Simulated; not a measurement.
**Phonons of Zn-W-Zn stack of (100) layers**

Question: is the lattice of Zn-W-Zn stack of (100) layers stable, and if so, what are its coupling constant and resistivity?

Program: an electronic-structure code. Level of theory: DFT PBE, scalar-relativistic, plane waves, PAW. Results are calculated unless marked as measured.

### Step 1. Set-up

The cell holds 3 atoms: 2 Zn and 1 W. Its edges and angles: a = 2.815 Å, b = 2.815 Å, c = 14.981 Å, α = 90.0°, β = 90.0°, γ = 90.0°. Vacuum lies along c.

### Step 2. Relaxation

The structure is brought to rest under this functional.

Contents of input.yaml:

```yaml
crystal:
  lattice:
    - [2.81524, 0.0, 0.0]
    - [0.0, 2.81524, 0.0]
    - [0.0, 0.0, 14.98135]
  atoms:
    - { symbol: Zn, position: [0.0, 0.0, 0.36712311] }
    - { symbol: W, position: [0.5, 0.5, 0.5] }
    - { symbol: Zn, position: [0.0, 0.0, 0.63287689] }
  periodic: [true, true, false]
kpoints:
  mp_grid: { grid: [10, 10, 1] }
hamiltonian:
  xc: pbe
scf:
  occupations: { method: gaussian, width: 0.1 }
output:
  forces: true
  stress: true
  eigenvalues: true
  write_density: true
  write_potential: true
  elf: true
  volumetric_format: npy
relax:
  adjacent_minimum: "off"
  f_tol: 0.005
  max_steps: 80
  cell: { stress_2d_tol: 0.02 }
```

Launch:

```
dft run input.yaml --threads 4 --pin off --max-ram 16384MiB --backend cpu --events-out ev --progress --plain --runs-dir out
```

Numbers of over 12 decimals in the logs are rounded to 6 here.

Log:

```text
Warning: crystal.periodic: the lattice vector that does not repeat stood 0.000° off the slab's normal, 14.981 Å along it as the deck builds it. The run solves the slab on a vector along the normal, 31.763 Å long, with every atom where it was (on the deck's vector they left 11.00 Å outside them, and the widest stretch free of ions among them is 1.99 Å). A fractional position that the run reports is one of the run's ce [...]
crystal.periodic: the lattice vector that does not repeat stood 0.000° off the slab's normal, 14.981 Å along it as the deck builds it. The run solves the slab on a vector along the normal, 31.763 Å long, with every atom where it was (on the deck's vector they left 11.00 Å outside them, and the widest stretch free of ions among them is 1.99 Å). A fractional position that the run reports is one of the run's cell, which [...]
Engine: dft, aarch64-unknown-linux-gnu
Pseudopotentials: kind: paw
Pseudopotential: Zn, paw, valence charge 12, recommended cutoff 420 eV (normal), Zn.paw
Pseudopotential: W, paw, valence charge 14, recommended cutoff 420 eV (normal), W.paw
Functional definition: PBE
  parameter kappa = 0.804
  parameter beta = 0.066725
  exchange = pbe_x(kappa = kappa, mu = beta*pi^2/3)
  correlation = pbe_c(beta = beta)
Crystal: 3 atoms, lattice volume = 251.738 Å³
Basis set: ecut = 420 eV, 4975 PW (Γ), exchange–correlation on 40×40×432 points (8 copies of the dense FFT grid, shifted against one another)
Bands: 23, of which v1, the nominal top of the filled ones, is band 19 counted from 1 (18 counted from 0)
Symmetry: 16 space group operations
Space group: P4/mmm (ITA 123), of the structure as read, at distance tolerance 6.3e-5 Å
k-points: 21 of 100
Non-local potential: Zn, projectors of the file, l = 0: 2, l = 1: 2, l = 2: 3, l = 3: 1
Non-local potential: W, projectors of the file, l = 0: 3, l = 1: 2, l = 2: 2, l = 3: 1
PAW form: soft (Blöchl's): semilocal exchange-correlation on the pseudo side does not see the compensation charge
PAW one-centre angular grid: Zn, 590 points (default); XC on 64 Gauss nodes
PAW one-centre angular grid: W, 590 points (default); XC on 64 Gauss nodes
Initial density: superposition of atomic densities (neutral atoms: chi_scale 0, normalization atom), corrected by the library's trained network
Initial wavefunctions: pseudopotential atomic-orbital guess
Functional: x = pbe(κ = 0.804, μ = 0.219515), c = pbe(β = 0.066725)
SCF iter   1: F=—  HF=-17021.062771 eV  |F-HF|=—  |Δ(HF+E_count)|=         —  Δρ=1.85e-3  dr2=1.39e-2  ethr=1.77e-3  ⟨swp⟩=15.1  Hψ=4225  notcnv=0
preconditioner: auto → LDOS  [metal: Δε(μ)=0.020 eV  Ē_g=7.675 eV  σ=0.100 eV  W_gap=0.11  n_scr=20 (ndim 8)  ℏωp=12.8 eV  f_vac=0.744  D(μ)=1.57/eV (n_scr^D=10)  β→1.0]
SCF iter   2: F=—  HF=-17021.065023 eV  |F-HF|=—  |Δ(HF+E_count)|=   2.25e-3  Δρ=1.13e-3  dr2=3.55e-3  ethr=3.65e-5  ⟨swp⟩=3.2  Hψ=1436  notcnv=0  defer=1
SCF iter   3: F=—  HF=-17021.064305 eV  |F-HF|=—  |Δ(HF+E_count)|=   7.18e-4  Δρ=4.05e-4  dr2=4.91e-4  ethr=9.34e-6  ⟨swp⟩=3.3  Hψ=1130  notcnv=0  defer=1
SCF iter   4: F=—  HF=-17021.064284 eV  |F-HF|=—  |Δ(HF+E_count)|=   2.11e-5  Δρ=2.48e-4  dr2=1.40e-4  ethr=1.29e-6  ⟨swp⟩=2.5  Hψ=923  notcnv=0  defer=1
SCF iter   5: F=—  HF=-17021.064239 eV  |F-HF|=—  |Δ(HF+E_count)|=   4.49e-5  Δρ=3.31e-5  dr2=4.64e-6  ethr=3.68e-7  ⟨swp⟩=3.0  Hψ=1027  notcnv=0  defer=1
SCF iter   6: F=—  HF=-17021.064220 eV  |F-HF|=—  |Δ(HF+E_count)|=   1.88e-5  Δρ=7.82e-6  dr2=1.99e-7  ethr=1.22e-8  ⟨swp⟩=3.4  Hψ=1079  notcnv=0  defer=1
SCF iter   7: F=-17021.064221 eV  HF=-17021.064220 eV  |F-HF|=2.62e-8  |Δ(HF+E_count)|=   5.07e-7  Δρ=2.42e-6  dr2=2.20e-8  ethr=2.63e-10  ⟨swp⟩=21.6  Hψ=6457  notcnv=0
SCF 1 converged in 7 iterations: F = -17021.064221 eV  dr2 = 2.20e-8
  greatest PAW one-centre occupation: 1.000 electrons in one spin orbital (limit 2), on the W atom at site 1 (counted from 0), in its partial waves of l = 0
relax step   1: F+E_penalty+E_count = -17021.06422052 eV  Δ(F+E_penalty+E_count) = +0.000e0 eV  max|allowed force component| = 3.662e-1 eV/Å  Δτ_max = 0.0000 Å  P = -8.768 N/m  Ω = 251.738 Å³  fix = [c, alpha, beta]  reactions: c +0.000 N/m  (7 SCF iters, dr2 threshold 1.00e-7 eV, accepted)
Crystal: 3 atoms, lattice volume = 227.812 Å³
Basis set: ecut = 420 eV, 4455 PW (Γ), exchange–correlation on 40×40×432 points (8 copies of the dense FFT grid, shifted against one another)
Initial density: handed on by an earlier stage of this run
Initial wavefunctions: those handed on with the density
iter 1 solved again at ethr=8.97e-4 eV; its pass at ethr=3.10e-3 eV (dr2=3.41e-1 eV) is discarded
SCF iter   1: F=—  HF=-17021.285470 eV  |F-HF|=—  |Δ(HF+E_count)|=         —  Δρ=6.77e-3  dr2=3.43e-1  ethr=8.97e-4  ⟨swp⟩=1.3  Hψ=4372  notcnv=0
preconditioner: auto → LDOS  [insulator: Δε(μ)=0.161 eV  Ē_g=8.010 eV  σ=0.100 eV  W_gap=0.54  n_scr=20 (ndim 8)  ℏωp=13.5 eV  f_vac=0.747  D(μ)=1.03/eV (n_scr^D=8)  ε∞_Penn≈3.8  β→1.0]
SCF iter   2: F=—  HF=-17021.287277 eV  |F-HF|=—  |Δ(HF+E_count)|=   1.81e-3  Δρ=9.11e-3  dr2=1.93e-1  ethr=8.97e-4  ⟨swp⟩=3.8  Hψ=1110  notcnv=0
SCF iter   3: F=—  HF=-17021.233879 eV  |F-HF|=—  |Δ(HF+E_count)|=   5.34e-2  Δρ=1.22e-3  dr2=2.56e-3  ethr=5.07e-4  ⟨swp⟩=2.8  Hψ=1237  notcnv=0  defer=4
SCF iter   4: F=—  HF=-17021.233867 eV  |F-HF|=—  |Δ(HF+E_count)|=   1.20e-5  Δρ=3.86e-4  dr2=3.05e-4  ethr=6.74e-6  ⟨swp⟩=3.6  Hψ=1199  notcnv=0  defer=4
SCF iter   5: F=—  HF=-17021.233918 eV  |F-HF|=—  |Δ(HF+E_count)|=   5.05e-5  Δρ=7.05e-5  dr2=1.47e-5  ethr=8.03e-7  ⟨swp⟩=3.1  Hψ=1044  notcnv=0  defer=4
SCF iter   6: F=—  HF=-17021.233927 eV  |F-HF|=—  |Δ(HF+E_count)|=   9.64e-6  Δρ=1.62e-5  dr2=1.05e-6  ethr=3.88e-8  ⟨swp⟩=3.3  Hψ=1124  notcnv=0  defer=4
SCF iter   7: F=-17021.233928 eV  HF=-17021.233928 eV  |F-HF|=1.38e-7  |Δ(HF+E_count)|=   5.71e-7  Δρ=3.18e-6  dr2=2.40e-8  ethr=7.89e-10  ⟨swp⟩=23.8  Hψ=7022  notcnv=0
SCF 2 converged in 7 iterations: F = -17021.233928 eV  dr2 = 2.40e-8
relax step   2: F+E_penalty+E_count = -17021.23392814 eV  Δ(F+E_penalty+E_count) = -1.697e-1 eV  max|allowed force component| = 7.819e-1 eV/Å  Δτ_max = 0.0578 Å  P = +2.033 N/m  Ω = 227.812 Å³  energy of the carried Pulay correction = +2.647e-3 eV  fix = [c, alpha, beta]  reactions: c +0.000 N/m  (7 SCF iters, dr2 threshold 3.00e-7 eV, accepted)
Crystal: 3 atoms, lattice volume = 225.123 Å³
Basis set: ecut = 420 eV, 4399 PW (Γ), exchange–correlation on 40×40×432 points (8 copies of the dense FFT grid, shifted against one another)
iter 1 solved again at ethr=2.08e-4 eV; its pass at ethr=3.10e-3 eV (dr2=7.90e-2 eV) is discarded
[...]
SCF iter   6: F=—  HF=-17021.346643 eV  |F-HF|=—  |Δ(HF+E_count)|=   5.11e-6  Δρ=2.08e-5  dr2=5.98e-7  ethr=5.35e-8  ⟨swp⟩=3.3  Hψ=1129  notcnv=0  defer=3
SCF iter   7: F=-17021.346644 eV  HF=-17021.346644 eV  |F-HF|=1.16e-7  |Δ(HF+E_count)|=   9.25e-7  Δρ=5.46e-6  dr2=9.78e-8  ethr=7.89e-10  ⟨swp⟩=23.2  Hψ=6970  notcnv=0
SCF 3 converged in 7 iterations: F = -17021.346644 eV  dr2 = 9.78e-8
relax step   3: F+E_penalty+E_count = -17021.34664429 eV  Δ(F+E_penalty+E_count) = -1.127e-1 eV  max|allowed force component| = 3.165e-1 eV/Å  Δτ_max = 0.1059 Å  P = -1.180 N/m  Ω = 225.123 Å³  energy of the carried Pulay correction = +2.961e-3 eV  fix = [c, alpha, beta]  reactions: c +0.000 N/m  (7 SCF iters, dr2 threshold 3.00e-7 eV, accepted)
[...]
relax step   4: F+E_penalty+E_count = -17021.33334684 eV  Δ(F+E_penalty+E_count) = +1.330e-2 eV  max|allowed force component| = 1.692e-1 eV/Å  Δτ_max = 0.1910 Å  P = +3.966 N/m  Ω = 208.937 Å³  energy of the carried Pulay correction = +4.930e-3 eV  fix = [c, alpha, beta]  (7 SCF iters, dr2 threshold 3.00e-7 eV, rejected (line search))
[...]
relax step   5: F+E_penalty+E_count = -17021.38816828 eV  Δ(F+E_penalty+E_count) = -4.152e-2 eV  max|allowed force component| = 7.576e-3 eV/Å  Δτ_max = 0.0930 Å  P = -0.361 N/m  Ω = 219.077 Å³  energy of the carried Pulay correction = +3.681e-3 eV  fix = [c, alpha, beta]  reactions: c +0.000 N/m  (10 SCF iters, accepted)
[...]
relax step   6: F+E_penalty+E_count = -17021.38845757 eV  Δ(F+E_penalty+E_count) = -2.893e-4 eV  max|allowed force component| = 5.710e-3 eV/Å  Δτ_max = 0.0028 Å  P = -0.034 N/m  Ω = 218.437 Å³  energy of the carried Pulay correction = +3.758e-3 eV  fix = [c, alpha, beta]  reactions: c +0.000 N/m  (5 SCF iters, dr2 threshold 1.67e-7 eV, accepted)
[...]
relax step   7: F+E_penalty+E_count = -17021.38846531 eV  Δ(F+E_penalty+E_count) = -7.734e-6 eV  max|allowed force component| = 2.204e-4 eV/Å  Δτ_max = 0.0011 Å  P = +0.001 N/m  Ω = 218.428 Å³  energy of the carried Pulay correction = +3.759e-3 eV  fix = [c, alpha, beta]  reactions: c +0.000 N/m  (5 SCF iters, dr2 threshold 2.04e-9 eV, accepted)
[...]
relax step   8: F+E_penalty+E_count = -17021.38546237 eV  Δ(F+E_penalty+E_count) = +3.003e-3 eV  max|allowed force component| = 3.517e-4 eV/Å  Δτ_max = 0.0000 Å  P = -0.022 N/m  Ω = 218.428 Å³  fix = [c, alpha, beta]  reactions: c +0.000 N/m  stress off target by 2.20e-2 N/m on what of the cell is left free  SCF on the basis re-selected at this cell (its energy is not comparable with the rows above)  (10 SCF iters)
[...]
relax step   9: F+E_penalty+E_count = -17021.38546921 eV  Δ(F+E_penalty+E_count) = -6.843e-6 eV  max|allowed force component| = 4.370e-5 eV/Å  Δτ_max = 0.0003 Å  P = -0.001 N/m  Ω = 218.381 Å³  energy of the carried Pulay correction = +5.716e-6 eV  fix = [c, alpha, beta]  reactions: c +0.000 N/m  (5 SCF iters, dr2 threshold 6.18e-10 eV, accepted)
iter 1 solved again at ethr=2.35e-7 eV; its pass at ethr=3.10e-3 eV (dr2=8.92e-5 eV) is discarded
SCF iter   1: F=—  HF=-17021.385420 eV  |F-HF|=—  |Δ(HF+E_count)|=         —  Δρ=7.02e-7  dr2=7.09e-10  ethr=2.35e-7  ⟨swp⟩=7.0  Hψ=7177  notcnv=0
eigensolver tolerance schedule: the retry pair's looser diagonalisation over-reported the residual by 125736.93 of it (diagonalisation noise at an unbounded share of the residual, at the tolerance the schedule requests for it); recorded, not acted on — ethr = c·dr2/N_el stays at c = 1.0e-1
preconditioner: auto → LDOS  [insulator: Δε(μ)=0.240 eV  Ē_g=8.234 eV  σ=0.100 eV  W_gap=0.82  n_scr=20 (ndim 8)  ℏωp=13.8 eV  f_vac=0.735  D(μ)=0.54/eV (n_scr^D=6)  ε∞_Penn≈3.8  β→1.0]
SCF iter   2: F=—  HF=-17021.385467 eV  |F-HF|=—  |Δ(HF+E_count)|=   4.68e-5  Δρ=1.79e-6  dr2=4.92e-9  ethr=1.87e-12  ⟨swp⟩=8.0  Hψ=2846  notcnv=0
SCF iter   3: F=—  HF=-17021.385467 eV  |F-HF|=—  |Δ(HF+E_count)|=   2.54e-9  Δρ=4.66e-7  dr2=3.39e-10  ethr=1.87e-12  ⟨swp⟩=3.0  Hψ=1003  notcnv=0
SCF iter   4: F=—  HF=-17021.385467 eV  |F-HF|=—  |Δ(HF+E_count)|=  4.00e-10  Δρ=3.37e-7  dr2=1.17e-10  ethr=1.00e-12  ⟨swp⟩=3.2  Hψ=1023  notcnv=0
SCF iter   5: F=—  HF=-17021.385467 eV  |F-HF|=—  |Δ(HF+E_count)|=  6.55e-11  Δρ=1.09e-7  dr2=2.88e-11  ethr=1.00e-12  ⟨swp⟩=2.8  Hψ=836  notcnv=0
SCF iter   6: F=—  HF=-17021.385467 eV  |F-HF|=—  |Δ(HF+E_count)|=  6.91e-11  Δρ=4.64e-8  dr2=3.44e-12  ethr=1.00e-12  ⟨swp⟩=13.5  Hψ=4556  notcnv=0
SCF iter   7: F=-17021.385467 eV  HF=-17021.385467 eV  |F-HF|=3.27e-11  |Δ(HF+E_count)|=  1.46e-11  Δρ=1.87e-8  dr2=4.23e-13  ethr=1.00e-12  ⟨swp⟩=7.7  Hψ=2730  notcnv=0
SCF 10 converged in 7 iterations: F = -17021.385467 eV  dr2 = 4.23e-13
relax step  10: F+E_penalty+E_count = -17021.38546695 eV  Δ(F+E_penalty+E_count) = +2.262e-6 eV  max|allowed force component| = 4.121e-5 eV/Å  Δτ_max = 0.0000 Å  P = -0.001 N/m  Ω = 218.381 Å³  fix = [c, alpha, beta]  reactions: c +0.000 N/m  stress off target by 5.01e-4 N/m on what of the cell is left free  SCF on the basis re-selected at this cell (its energy is not comparable with the rows above)  (7 SCF iters)
basis re-selected at this cell: Δ(F+E_penalty+E_count) = +2.262e-6 eV, ΔP = +0.000 N/m vs the last step (what re-selecting the basis moved, of the pressure what is left beyond the Pulay correction that the steps carried, after the strain that the cell walked since its last selection, with what the two solves' SCF thresholds leave and, on support functions, any second-order correction that the steps lacked; it is no m [...]
SCF converged after 7 iterations
Free energy (F): -17021.385467 eV
Harris-Foulkes:  -17021.385467 eV  (|F-HF|=3.27e-11)
Internal energy: -17021.382743 eV  (E = F + TS)
E sigma→0 (E₀):  -17021.384105 eV
Entropy (-TS):   -0.002724 eV (-0.908 meV/atom)
Fermi energy:    -4.474516 eV
--- Per-component energies (eV) ---
  E_band       = -733.557988
  E_kinetic    = 711.455182
  E_local      = -116387.524153  (includes V_loc(G=0)·N_el)
  E_nonlocal   = 1223.348943
  E_hartree    = 57485.235890
  E_xc         = -540.920914
  E_vxc        = -342.113800  (∫ρ·V_xc dr)
  E_paw        = -12212.672072  (= ΣΔE_a)
  E_vpaw       = -909.195185  (= ΣTr[D̂ρ^β])
  E_aug_tail   = -0.000806  (compensation charges beyond the density's cutoff)
  E_ewald      = 52699.695186
  E_smearing   = -0.002724  (= −TS)
  E_closure    = 0.000000  (closes the sum)
  Σ components = -17021.385467   (vs F -17021.385467, Δ=0.00e0)
--- Forces (eV/Å), atoms counted from 1 ---
  atom   1  Zn     0.00000000     0.00000000     0.00004121
  atom   2  W      0.00000000     0.00000000     0.00000000
  atom   3  Zn     0.00000000     0.00000000    -0.00004121
  max |Σ_I F_I| component: 1.01e-28 eV/Å
--- 2D stress c σ (N/m, compression-positive) ---
       -0.000501       0.000000       0.000000
        0.000000      -0.000501       0.000000
        0.000000       0.000000       0.000000
  P = ½ c Tr σ = -0.0005 N/m
--- Band table (eV; the first three rows and the last of 21) ---
  k-point 0: bands = [... 15 lower, -11.3555, -9.4594, -8.7157, -5.8320, -5.1458, -2.3156, -2.3156, -0.5666]
  k-point 1: bands = [... 15 lower, -11.3182, -9.2463, -8.3988, -5.6136, -5.2813, -2.4470, -2.2437, -0.3631]
  k-point 2: bands = [... 15 lower, -11.1239, -8.8049, -7.3407, -5.7771, -5.0027, -2.3296, -2.0510, -1.4432]
  k-point 20: bands = [... 15 lower, -7.1164, -7.1164, -3.7863, -2.6209, -2.6209, -0.6756, 0.2624, 0.2624]
--- Relaxed structure (8 steps of the walk, 7 accepted, 2 SCFs on fresh bases) ---
  F+E_penalty+E_count = -17021.38546695 eV   max|allowed force component| = 4.121e-5 eV/Å   (the final SCF, on the basis selected at the relaxed cell)
  cell:  # Å, volume = 218.3810 Å³
    - [2.622097, 0, 0.0]
    - [0, 2.622097, 0.0]
    - [0.0, 0.0, 31.762701]
  atoms:
    - { symbol: Zn, position: [0, 0, 0.168654] }
    - { symbol: W, position: [0.5, 0.5, 0.235832] }
    - { symbol: Zn, position: [0, 0, 0.303010] }
```

Elapsed: 29 s, on 4 threads of Arm Neoverse V1, shared host; peak memory 0.61 GiB; 1.8 min of CPU time.

Step by step:

| step | energy less that of the first step (eV) | largest force component (eV/Å) | volume (Å³) |
| --- | --- | --- | --- |
| 1 | 0.0000 | 0.3662 | 251.74 |
| 2 | -0.1697 | 0.7819 | 227.81 |
| 3 | -0.2824 | 0.3165 | 225.12 |
| 4 | -0.2691 | 0.1692 | 208.94 |
| 5 | -0.3239 | 0.0076 | 219.08 |
| 6 | -0.3242 | 0.0057 | 218.44 |
| 7 | -0.3242 | 0.0002 | 218.43 |
| 8* | -0.3212 | 0.0004 | 218.43 |
| 9 | -0.3212 | 0.0000 | 218.38 |
| 10* | -0.3212 | 0.0000 | 218.38 |

Relaxation steps marked * repeat the geometry before them on a plane-wave basis chosen anew for their cell, so energy and pressure can jump there. Relaxation step 4 was tried and not accepted.

The run keeps the 16 symmetry operations that it works with, so distortions that break them were not tested.

| cell as run | before | after | change |
| --- | --- | --- | --- |
| a (Å) | 2.815 | 2.622 | -6.9 % |
| b (Å) | 2.815 | 2.622 | -6.9 % |

The atoms that moved most (Å, along periodic axes as changes of fractional coordinates times the final cell, across vacuum about the mean position):

| atom | dx | dy | dz | length |
| --- | --- | --- | --- | --- |
| Zn1 | 0.000 | 0.000 | -0.143 | 0.143 |
| Zn3 | 0.000 | 0.000 | 0.143 | 0.143 |

The relaxed structure:

```cif
data_structure
_symmetry_space_group_name_H-M 'P 1'
_symmetry_Int_Tables_number 1
_cell_length_a 2.6221
_cell_length_b 2.6221
_cell_length_c 31.7627
_cell_angle_alpha 90.000
_cell_angle_beta 90.000
_cell_angle_gamma 90.000
_cell_volume 218.38
loop_
_atom_site_label
_atom_site_type_symbol
_atom_site_fract_x
_atom_site_fract_y
_atom_site_fract_z
_atom_site_occupancy
Zn1 Zn 0.00000 0.00000 0.16865 1
W2 W 0.50000 0.50000 0.23583 1
Zn3 Zn 0.00000 0.00000 0.30301 1
```

Numbers from this step:

```yaml
metallic_on_mesh: yes
gap_on_the_k_mesh: 0 eV
```

ELF in the ca plane at fractional y = 1.000, with atoms of Zn within 0.2 Å of it. It is the smooth field of the valence electrons, not physical close to the nuclei.

Ten even steps from '0' (0.00) to '9' (0.47), each cell a mean:
```
00000001234431001478998641002344321000000000
00000001235543213578888753123455320000000000
00000001235654445788888864444565310000000000
00000001235776667998889987566765310000000000
00000001235665446898888975455665310000000000
00000001235544334688888854334455320000000000
00000001235432002478888642003444321000000000
00000001244431001469999630002344321000000000
```
Columns run along c (16.0 Å, from fractional 0.00 to 0.50 of the cell), rows up along a (2.6 Å). Atoms in or near the plane, at fractional coordinates: Zn at (0.17, 0.00), Zn at (0.30, 0.00).

Electrostatic potential energy in the ca plane at fractional y = 1.000, with atoms of Zn within 0.2 Å of it. With pseudopotentials it is smooth inside the atoms' cores, unlike the true potential.

Ten even steps from '0' (-44 eV) to '9' (0 eV), each cell a mean:
```
99999999999962001689999851002799999999999999
99999999999984224888888873125899999999999999
99999999999987667888888887668999999999999999
99999999999998888988778898888999999999999999
99999999999998778888778888778999999999999999
99999999999986336888888885346899999999999999
99999999999972002789899862003799999999999999
99999999999861001689999840002799999999999999
```
Columns run along c (16.0 Å, from fractional 0.00 to 0.50 of the cell; values clipped at the 3rd and 97th percentile), rows up along a (2.6 Å). Atoms in or near the plane, at fractional coordinates: Zn at (0.17, 0.00), Zn at (0.30, 0.00).

Valence density in the ca plane at fractional y = 1.000, with atoms of Zn within 0.2 Å of it. It is the smooth field of the valence electrons, not physical close to the nuclei.

Ten steps, logarithmic in the rise over the least value, from '0' (0 e/Å³) to '9' (32 e/Å³), each cell a mean:
```
00000000000014884211111125873100000000000000
00000000000012442111111113442000000000000000
00000000000001121111111111211000000000000000
00000000000000111111221111110000000000000000
00000000000001111111111111110000000000000000
00000000000002332111111112331000000000000000
00000000000013673111111124763100000000000000
00000000000015995211111126984100000000000000
```
Columns run along c (16.0 Å, from fractional 0.00 to 0.50 of the cell), rows up along a (2.6 Å). Atoms in or near the plane, at fractional coordinates: Zn at (0.17, 0.00), Zn at (0.30, 0.00).

The relaxation ends with a largest force component of 4.1e-5 eV/Å.

(Part 1 of 3 ends here.)

[Logs are printed without paths, hosts, clocks, repeated set-up lines and the standing remarks that a program may print on its own settings, such as how far it seeks lower states.]

[Hosts, paths, dates, database ids (printed as entryN), source tags and the programs' standing remarks are cut or masked in the printed files.]
